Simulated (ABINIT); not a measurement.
**Beyond one shot: KZnF3 (Pm-3m)**

How far does self-consistency move the gap of KZnF3 (Pm-3m)?

Calculated with ABINIT 10.8.3; LDA and many-body steps on it, plane waves.

**1. Set-up**

It takes space group Pm-3m (No. 221, cubic). Conventional cell: a = 4.050 Å, b = 4.050 Å, c = 4.050 Å, α = 90.00°, β = 90.00°, γ = 90.00°. K has 12 F at 2.86 Å nearest. Zn has 6 F at 2.03 Å nearest. Nearest to F lie 2 Zn at 2.03 Å and 4 K at 2.86 Å. Farther neighbours and most contacts between anions are not listed.

The cell and positions come from the Crystallography Open Database and are kept as given unless a step says otherwise.

**2. Empty states on the mesh, 2×2×2 mesh, 75 bands**

This step: ABINIT 10.8.3; DFT, LDA, plane waves, norm-conserving pseudopotentials.

The sums over transitions need many empty states on a uniform mesh; this step solves for them.

File run.abi:

```
acell 3*1.0 Angstrom
rprim 
  4.050000000000 0.000000000000 0.000000000000
  0.000000000000 4.050000000000 0.000000000000
  0.000000000000 0.000000000000 4.050000000000
ntypat 3
znucl 19 30 9
natom 5
typat 1 2 3 3 3
xred 
  0.000000000000 0.000000000000 0.000000000000
  0.500000000000 0.500000000000 0.500000000000
  0.500000000000 0.500000000000 0.000000000000
  0.000000000000 0.500000000000 0.500000000000
  0.500000000000 0.000000000000 0.500000000000
pp_dirpath "pseudos"
pseudos "K.upf, Zn.upf, F.upf"
ecut 36
ngkpt 2 2 2
nshiftk 1
shiftk 0 0 0
kptopt 1
chksymbreak 0
iscf -2
irdden 1
istwfk *1
nband 75
nbdbuf 6
tolwfr 1e-09
nstep 60
prtvol 0
indata_prefix "in"
outdata_prefix "out"
tmpdata_prefix "tmp"
```

The run is started by

```
OMP_NUM_THREADS=1 mpirun -n 4 abinit run.abi > log
```

Numbers of over 12 decimals in the logs are rounded to 6 here.

The log of the run:

```text
.Version 10.8.3 of ABINIT. v10.8.2 released Aug 2026.

 Symmetries : space group Pm -3 m (#221); Bravais cP (primitive cubic)
[... echo of the input left out ...]
== DATASET  1 ==================================================================
-   mpi_nproc: 4, omp_nthreads: 1 (-1 if OMP is not activated)

--- !DatasetInfo
iteration_state: {dtset: 1, }
dimensions: {natom: 5, nkpt: 4, mband: 75, nsppol: 1, nspinor: 1, nspden: 1, mpw: 4680, }
cutoff_energies: {ecut:  36.0, pawecutdg:  -1.0, }
[...]
1.26703    1.28290    1.31699    1.50280    1.50280    1.50280    1.51328    1.51328
   1.51328    1.51573    1.62931    1.62931    1.62931    1.63419    1.63419    1.66888
   1.66888    1.66897    1.68807
 prteigrs : prtvol=0 or 1, do not print more k-points.

== END DATASET(S) ==============================================================
================================================================================

 -outvars: echo values of variables after computation  --------
            nband          75
             nkpt           4
          spgroup         221
 [... the other variables as echoed above ...]

 Calculation completed.
```

Wall time 20 s (4 MPI ranks of Arm Neoverse V1, shared host); peak memory 0.3 GiB; 81 s of CPU time.

Numbers from this step:

```yaml
gap: 3.736 eV
k_of_the_valence_top: 0.5, 0.5, 0.5
k_of_the_conduction_bottom: 0, 0, 0
least_direct_gap: 5.433 eV
k_points_computed: 4
lowest_point_of_the_top_converged_band_above_the_valence_top: 40.52 eV
```

On this mesh the gap is 3.736 eV.

The density comes from a self-consistent run that is not shown.

**3. Screening, 2×2×2 mesh, 69 bands, screening to 106.1 eV**

The RPA dielectric matrix is built and inverted for each q.

This step: RPA screening on LDA, plane waves, norm-conserving pseudopotentials.

Edit run.abi of step 2 so:

```diff
@@ -23,10 +23,11 @@
 chksymbreak 0
-iscf -2
-irdden 1
 istwfk *1
-nband 75
-nbdbuf 6
-tolwfr 1e-09
-nstep 60
-prtvol 0
+occopt 1
+irdwfk 1
+optdriver 3
+nband 69
+ecuteps 3.9
+inclvkb 2
+awtr 1
+symchi 1
 indata_prefix "in"
```

The log of the run:

```text
.Version 10.8.3 of ABINIT. v10.8.2 released Aug 2026.

 Symmetries : space group Pm -3 m (#221); Bravais cP (primitive cubic)
[... echo of the input left out ...]
== DATASET  1 ==================================================================
-   mpi_nproc: 4, omp_nthreads: 1 (-1 if OMP is not activated)

--- !DatasetInfo
iteration_state: {dtset: 1, }
dimensions: {natom: 5, nkpt: 4, mband: 69, nsppol: 1, nspinor: 1, nspden: 1, mpw: 4680, }
cutoff_energies: {ecut:  36.0, pawecutdg:  -1.0, }
electrons: {nelect:   5.00000000E+01, charge:   0.00000000E+00, occopt:   1.00000000E+00, tsmear:   1.00000000E-02, }

 SCREENING: Calculation of the susceptibility and dielectric matrices

 Based on a program developped by R.W. Godby, V. Olevano, G. Onida, and L. Reining.
 Incorporated in ABINIT by V. Olevano, G.-M. Rignanese, and M. Torrent.
.Using double precision arithmetic ; gwpc =  8

[... cell and pseudopotentials left out ...]
--------------------------------------------------------------------------------

 ==== K-mesh for the wavefunctions ====
 Number of points in the irreducible wedge :     4
[... list of points left out ...]
 Together with 48 symmetry operations and time-reversal symmetry
 yields     8 points in the full Brillouin Zone.

 ==== Q-mesh for the screening function ====
 Number of points in the irreducible wedge :     4
[... list of points left out ...]
 Together with 48 symmetry operations and time-reversal symmetry
 yields     8 points in the full Brillouin Zone.

 setmesh: FFT mesh size selected  =    27x   27x   27
          total number of points  =        19683

 vcoul_init : cutoff-mode = AUXILIARY_FUNCTION
 q-points for optical limit:   1
     1)      0.000010    0.000020    0.000030

- screening: taking advantage of time-reversal symmetry
- Maximum band index for partially occupied states nbvw = 25
- Remaining bands to be divided among processors   nbcw = 44
- Number of bands treated by each node ~11

 Number of electrons calculated from density =   50.0000; Expected =   50.0000
 average of density, n =  0.111534
 r_s =    1.2887
 omega_plasma =   32.2151 [eV]

 calculating chi0 at frequencies [eV] :
  1    0.000000E+00    0.000000E+00
  2    0.000000E+00    3.221512E+01

--------------------------------------------------------------------------------
  q-point number  1        q = ( 0.000000, 0.000000, 0.000000) [r.l.u.]
--------------------------------------------------------------------------------
[... chi0 elements left out ...]
 For q-point:  0.000010 0.000020 0.000030
  dielectric constant =   2.3789
  dielectric constant without local fields =   2.5093

  Average fulfillment of the sum rule on Im[epsilon] for q-point    1 :     26.79  [%]
[... wings left out ...]
  q-point number  2        q = ( 0.500000, 0.000000, 0.000000) [r.l.u.]
--------------------------------------------------------------------------------
[... chi0 elements left out ...]
  Average fulfillment of the sum rule on Im[epsilon] for q-point    2 :     33.27  [%]

 [... 2 further q-points ...]
```

Elapsed: 8.3 s, on 4 MPI ranks; peak memory 0.64 GiB.

Numbers from this step:

| Property | Result |
| --- | --- |
| ε∞ with local fields, on this mesh, along the program's q direction | 2.379 |
| the same without local fields | 2.509 |
| plasma frequency | 32.22 eV |
| plane waves in the screening matrix | 171 |

Local fields lower ε∞ by 5 %. On a Γ-centred mesh this coarse the value itself is usually too large, while a short band sum pulls it down.

**4. G0W0**

The self-energy is evaluated for the states that the input lists, and the levels follow from it, in one-shot runs by the linearised quasiparticle equation.

This step: G0W0 on LDA, plane waves, norm-conserving pseudopotentials.

Edit run.abi of step 3 so:

```diff
@@ -26,8 +26,17 @@
 irdwfk 1
-optdriver 3
+optdriver 4
 nband 69
+gwcalctyp 0
+ecutsigx 36
+symsigma 1
+nkptgw 2
+kptgw 
+  0.5000000000 0.5000000000 0.5000000000
+  0.0000000000 0.0000000000 0.0000000000
+bdgw 
+  24 28
+  23 28
 ecuteps 3.9
-inclvkb 2
-awtr 1
-symchi 1
+irdscr 1
+ppmodel 1
 indata_prefix "in"
```

The log of the run:

```text
.Version 10.8.3 of ABINIT. v10.8.2 released Aug 2026.

 Symmetries : space group Pm -3 m (#221); Bravais cP (primitive cubic)
[... echo of the input left out ...]
== DATASET  1 ==================================================================
-   mpi_nproc: 4, omp_nthreads: 1 (-1 if OMP is not activated)

--- !DatasetInfo
iteration_state: {dtset: 1, }
dimensions: {natom: 5, nkpt: 4, mband: 69, nsppol: 1, nspinor: 1, nspden: 1, mpw: 4680, }
cutoff_energies: {ecut:  36.0, pawecutdg:  -1.0, }
electrons: {nelect:   5.00000000E+01, charge:   0.00000000E+00, occopt:   1.00000000E+00, tsmear:   1.00000000E-02, }

 SIGMA: Calculation of the GW corrections

 Based on a program developped by R.W. Godby, V. Olevano, G. Onida, and L. Reining.
 Incorporated in ABINIT by V. Olevano, G.-M. Rignanese, and M. Torrent.
.Using double precision arithmetic ; gwpc =  8

[... cell and pseudopotentials left out ...]
--------------------------------------------------------------------------------

 ==== K-mesh for the wavefunctions ====
 Number of points in the irreducible wedge :     4
[... list of points left out ...]
 Together with 48 symmetry operations and time-reversal symmetry
 yields     8 points in the full Brillouin Zone.

 ==== Q-mesh for screening function ====
 Number of points in the irreducible wedge :     4
[... list of points left out ...]
 Together with 48 symmetry operations and time-reversal symmetry
 yields     8 points in the full Brillouin Zone.

 vcoul_init : cutoff-mode = AUXILIARY_FUNCTION
 q-points for optical limit:   1
     1)      0.000010    0.000020    0.000030
 setmesh: FFT mesh size selected  =    45x   45x   45
          total number of points  =        91125

 Number of electrons calculated from density =   50.0000; Expected =   50.0000
 average of density, n =  0.111534
 r_s =    1.2887
 omega_plasma =   32.2151 [eV]

 === KS Band Gaps ===
  >>>> For spin  1
   Minimum direct gap =   5.4333 [eV], located at k-point      :   0.0000  0.0000  0.0000
   Fundamental gap    =   3.7358 [eV], Top of valence bands at :   0.5000  0.5000  0.5000
                                       Bottom of conduction at :   0.0000  0.0000  0.0000
 SIGMA fundamental parameters:
 PLASMON POLE MODEL  1
 number of plane-waves for SigmaX                 4625
 number of plane-waves for SigmaC and W            171
 number of plane-waves for wavefunctions          4625
 number of bands                                    69
 number of independent spin polarizations            1
 number of spinorial components                      1
 number of k-points in IBZ                           4
 number of q-points in IBZ                           4
 number of symmetry operations                      48
 number of k-points in BZ                            8
 number of q-points in BZ                            8
 number of frequencies for dSigma/dE                 9
 frequency step for dSigma/dE [eV]                0.25
 number of omega for Sigma on real axis              0
 max omega for Sigma on real axis  [eV]           0.00
 zcut for avoiding poles [eV]                     0.10

 EPSILON^-1 parameters (SCR file):
 dimension of the eps^-1 matrix on file            171
 dimension of the eps^-1 matrix used               171
 number of plane-waves for wavefunctions          4625
 number of bands                                    69
 number of q-points in IBZ                           4
 number of frequencies                               2
 number of real frequencies                          1
 number of imag frequencies                          1

 matrix elements of self-energy operator (all in [eV])

 Perturbative Calculation

--- !SelfEnergy_ee
iteration_state: {dtset: 1, }
kpoint     : [   0.500,    0.500,    0.500, ]
spin       : 1
KS_gap     :    8.371
QP_gap     :   12.900
Delta_QP_KS:    4.530
data: !SigmaeeData |
     Band     E0 <VxcDFT>   SigX SigC(E0)      Z dSigC/dE  Sig(E)    E-E0       E
       24   1.578 -28.882 -36.326   5.260   0.819  -0.221 -30.670  -1.789  -0.211
       25   1.578 -28.882 -36.326   5.260   0.819  -0.221 -30.670  -1.789  -0.211
       26   9.949 -11.845  -5.795  -2.946   0.883  -0.133  -9.104   2.741  12.690
       27   9.949 -11.845  -5.795  -2.946   0.883  -0.133  -9.104   2.741  12.690
       28   9.949 -11.845  -5.795  -2.946   0.883  -0.133  -9.104   2.741  12.690

--- !SelfEnergy_ee
iteration_state: {dtset: 1, }
kpoint     : [   0.000,    0.000,    0.000, ]
spin       : 1
KS_gap     :    5.433
QP_gap     :    9.435
Delta_QP_KS:    4.002
data: !SigmaeeData |
     Band     E0 <VxcDFT>   SigX SigC(E0)      Z dSigC/dE  Sig(E)    E-E0       E
       23  -0.120 -22.302 -29.749   5.430   0.804  -0.244 -23.924  -1.622  -1.741
       24  -0.120 -22.302 -29.749   5.430   0.804  -0.244 -23.924  -1.622  -1.741
       25  -0.120 -22.302 -29.749   5.430   0.804  -0.244 -23.924  -1.622  -1.741
       26   5.314 -13.917  -8.336  -2.861   0.875  -0.143 -11.537   2.380   7.694
       27  10.205 -10.303  -4.442  -2.820   0.894  -0.119  -7.584   2.719  12.924
       28  10.205 -10.303  -4.442  -2.820   0.894  -0.119  -7.584   2.719  12.924

== END DATASET(S) ==============================================================
================================================================================

 -outvars: echo values of variables after computation  --------
           etotal      0.0000000000E+00
            nband          69
             nkpt           4
          spgroup         221
 [... the other variables as echoed above ...]

 Calculation completed.
```

Elapsed: 5.1 s, on 4 MPI ranks; peak memory 0.38 GiB.

This step gave:

```yaml
g0w0_gap_on_the_points_computed: 7.905 eV
starting_gap_on_the_mesh: 3.736 eV
k_of_the_valence_top: 0.5, 0.5, 0.5
k_of_the_conduction_bottom: 0, 0, 0
z_at_the_valence_top: 0.819
z_at_the_conduction_bottom: 0.875
least_direct_g0w0_gap_on_the_computed_points: 9.435 eV
```

The gap on the mesh goes from 3.74 eV to 7.91 eV, a correction of +4.17 eV.

**5. evGW0, cycle 1**

This step: evGW0 on LDA, plane waves, norm-conserving pseudopotentials.

Edit run.abi of step 4 so:

```diff
@@ -28,12 +28,16 @@
 nband 69
-gwcalctyp 0
+gwcalctyp 10
 ecutsigx 36
 symsigma 1
-nkptgw 2
+nkptgw 4
 kptgw 
+  0.0000000000 0.0000000000 0.0000000000
+  0.5000000000 0.0000000000 0.0000000000
+  0.5000000000 0.5000000000 0.0000000000
   0.5000000000 0.5000000000 0.5000000000
-  0.0000000000 0.0000000000 0.0000000000
 bdgw 
-  24 28
-  23 28
+  12 32
+  12 32
+  12 32
+  12 32
 ecuteps 3.9
```

The log of the run:

```text
.Version 10.8.3 of ABINIT. v10.8.2 released Aug 2026.

 Symmetries : space group Pm -3 m (#221); Bravais cP (primitive cubic)
[... echo of the input left out ...]
== DATASET  1 ==================================================================
-   mpi_nproc: 4, omp_nthreads: 1 (-1 if OMP is not activated)

--- !DatasetInfo
iteration_state: {dtset: 1, }
dimensions: {natom: 5, nkpt: 4, mband: 69, nsppol: 1, nspinor: 1, nspden: 1, mpw: 4680, }
cutoff_energies: {ecut:  36.0, pawecutdg:  -1.0, }
electrons: {nelect:   5.00000000E+01, charge:   0.00000000E+00, occopt:   1.00000000E+00, tsmear:   1.00000000E-02, }

 SIGMA: Calculation of the GW corrections

 Based on a program developped by R.W. Godby, V. Olevano, G. Onida, and L. Reining.
 Incorporated in ABINIT by V. Olevano, G.-M. Rignanese, and M. Torrent.
.Using double precision arithmetic ; gwpc =  8

[... cell and pseudopotentials left out ...]
--------------------------------------------------------------------------------

 ==== K-mesh for the wavefunctions ====
 Number of points in the irreducible wedge :     4
[... list of points left out ...]
 Together with 48 symmetry operations and time-reversal symmetry
 yields     8 points in the full Brillouin Zone.

 ==== Q-mesh for screening function ====
 Number of points in the irreducible wedge :     4
[... list of points left out ...]
 Together with 48 symmetry operations and time-reversal symmetry
 yields     8 points in the full Brillouin Zone.

 vcoul_init : cutoff-mode = AUXILIARY_FUNCTION
 q-points for optical limit:   1
     1)      0.000010    0.000020    0.000030
 setmesh: FFT mesh size selected  =    45x   45x   45
          total number of points  =        91125

 Number of electrons calculated from density =   50.0000; Expected =   50.0000
[...]
--- !SelfEnergy_ee
iteration_state: {dtset: 1, }
kpoint     : [   0.500,    0.500,    0.000, ]
spin       : 1
KS_gap     :    7.994
QP_gap     :   12.764
Delta_QP_KS:    4.770
data: !SigmaeeData |
     Band     E_DFT   <VxcDFT>   E(N-1)  <Hhartree>   SigX  SigC[E(N-1)]    Z     dSigC/dE  Sig[E(N)]  DeltaE  E(N)_pert E(N)_diago
[...]
--- !SelfEnergy_ee
iteration_state: {dtset: 1, }
kpoint     : [   0.500,    0.500,    0.500, ]
spin       : 1
KS_gap     :    8.371
QP_gap     :   12.900
Delta_QP_KS:    4.530
data: !SigmaeeData |
     Band     E_DFT   <VxcDFT>   E(N-1)  <Hhartree>   SigX  SigC[E(N-1)]    Z     dSigC/dE  Sig[E(N)]  DeltaE  E(N)_pert E(N)_diago
[...]
31    14.186   -14.099    14.186    28.285    -6.562    -2.886     0.887    -0.128    -9.975     4.124    18.310    18.837
       32    14.186   -14.099    14.186    28.285    -6.562    -2.886     0.887    -0.128    -9.975     4.124    18.310    18.837

 New Fermi energy :        1.365735E-01 Ha ,    3.716354E+00 eV

 === QP Band Gaps ===
  >>>> For spin  1
   Minimum direct gap =  10.1702 [eV], located at k-point      :   0.0000  0.0000  0.0000
   Fundamental gap    =   8.6354 [eV], Top of valence bands at :   0.5000  0.5000  0.0000
                                       Bottom of conduction at :   0.0000  0.0000  0.0000

 writing QP data on file : out_QPS

 Convergence of QP corrections
 >>>>> For spin  1 <<<<<
.  kptgw no:  1; Maximum DeltaE = (  -1.749  -0.000) for band index: 20
.  kptgw no:  2; Maximum DeltaE = (  -1.751  -0.000) for band index: 20
.  kptgw no:  3; Maximum DeltaE = (  -2.230   0.000) for band index: 21
.  kptgw no:  4; Maximum DeltaE = (  -1.663  -0.000) for band index: 21

== END DATASET(S) ==============================================================
================================================================================

 -outvars: echo values of variables after computation  --------
           etotal      0.0000000000E+00
            nband          69
             nkpt           4
          spgroup         221
 [... the other variables as echoed above ...]

 Calculation completed.
```

It took 20 s on 4 MPI ranks; peak memory 1.2 GiB.

This step gave:

* quasiparticle gap on the mesh: 8.635 eV
* gap of the density functional on the mesh: 3.736 eV
* k of the valence top: 0.5, 0.5, 0
* k of the conduction bottom: 0, 0, 0
* Z at the valence top: 0.819
* Z at the conduction bottom: 0.875
* least direct quasiparticle gap on the computed points: 10.17 eV

Against G0W0 in ABINIT (2×2×2 mesh, 69 bands, screening to 106.1 eV, Godby-Needs plasmon pole), the gap moves by +0.730 eV. This first cycle still uses the starting levels; it takes the full correction, at all points of the mesh, and its linearised value is 7.902 eV.

**6. evGW0, cycle 2**

The corrected levels of the last cycle go back in.

Edit run.abi of step 5 so:

```diff
@@ -45,2 +45,3 @@
 ppmodel 1
+irdqps 1
 indata_prefix "in"
```

The log of the run:

```text
.Version 10.8.3 of ABINIT. v10.8.2 released Aug 2026.

 Symmetries : space group Pm -3 m (#221); Bravais cP (primitive cubic)
[... echo of the input left out ...]
== DATASET  1 ==================================================================
-   mpi_nproc: 4, omp_nthreads: 1 (-1 if OMP is not activated)

--- !DatasetInfo
iteration_state: {dtset: 1, }
dimensions: {natom: 5, nkpt: 4, mband: 69, nsppol: 1, nspinor: 1, nspden: 1, mpw: 4680, }
cutoff_energies: {ecut:  36.0, pawecutdg:  -1.0, }
[...]
.  kptgw no:  2; Maximum DeltaE = (   0.040   0.000) for band index: 19
.  kptgw no:  3; Maximum DeltaE = (   0.063   0.004) for band index: 15
.  kptgw no:  4; Maximum DeltaE = (   0.056  -0.000) for band index: 18

== END DATASET(S) ==============================================================
================================================================================

 -outvars: echo values of variables after computation  --------
           etotal      0.0000000000E+00
            nband          69
             nkpt           4
          spgroup         221
 [... the other variables as echoed above ...]

 Calculation completed.
```

Elapsed: 20 s, on 4 MPI ranks; peak memory 1.2 GiB.

This step gave:

| Item | Value |
| --- | --- |
| quasiparticle gap on the mesh | 8.491 eV |
| gap of the density functional on the mesh | 3.736 eV |
| k of the valence top | 0.5, 0.5, 0 |
| k of the conduction bottom | 0, 0, 0 |
| least direct quasiparticle gap on the computed points | 10.03 eV |

Against the cycle before, the gap moves by −0.144 eV.

(Continued in part 2 of 3.)

[Paths, hosts, dates, memory and timing lines, banners, echoed tables and standing remarks are left out of the program output.]

[Logs are printed without paths, hosts, clocks, repeated set-up lines and the standing remarks that a program may print on its own settings, such as how far it seeks lower states.]

[Runs of the session that timed out or met a known fault of the program may be left out.]

[Hosts, paths, dates, database ids (printed as entryN), source tags and the programs' standing remarks are cut or masked in the printed files.]

[G0W0 gaps are taken among the corrected bands and points alone; a level outside them can change the order at an edge.]

[Where the unnamed code stands beside ABINIT at settings called matched, ABINIT's density can come from a denser mesh and the files from another edition; pairs whose starting gaps differed by over 0.03 eV were left out, so agreement reads better than it is.]
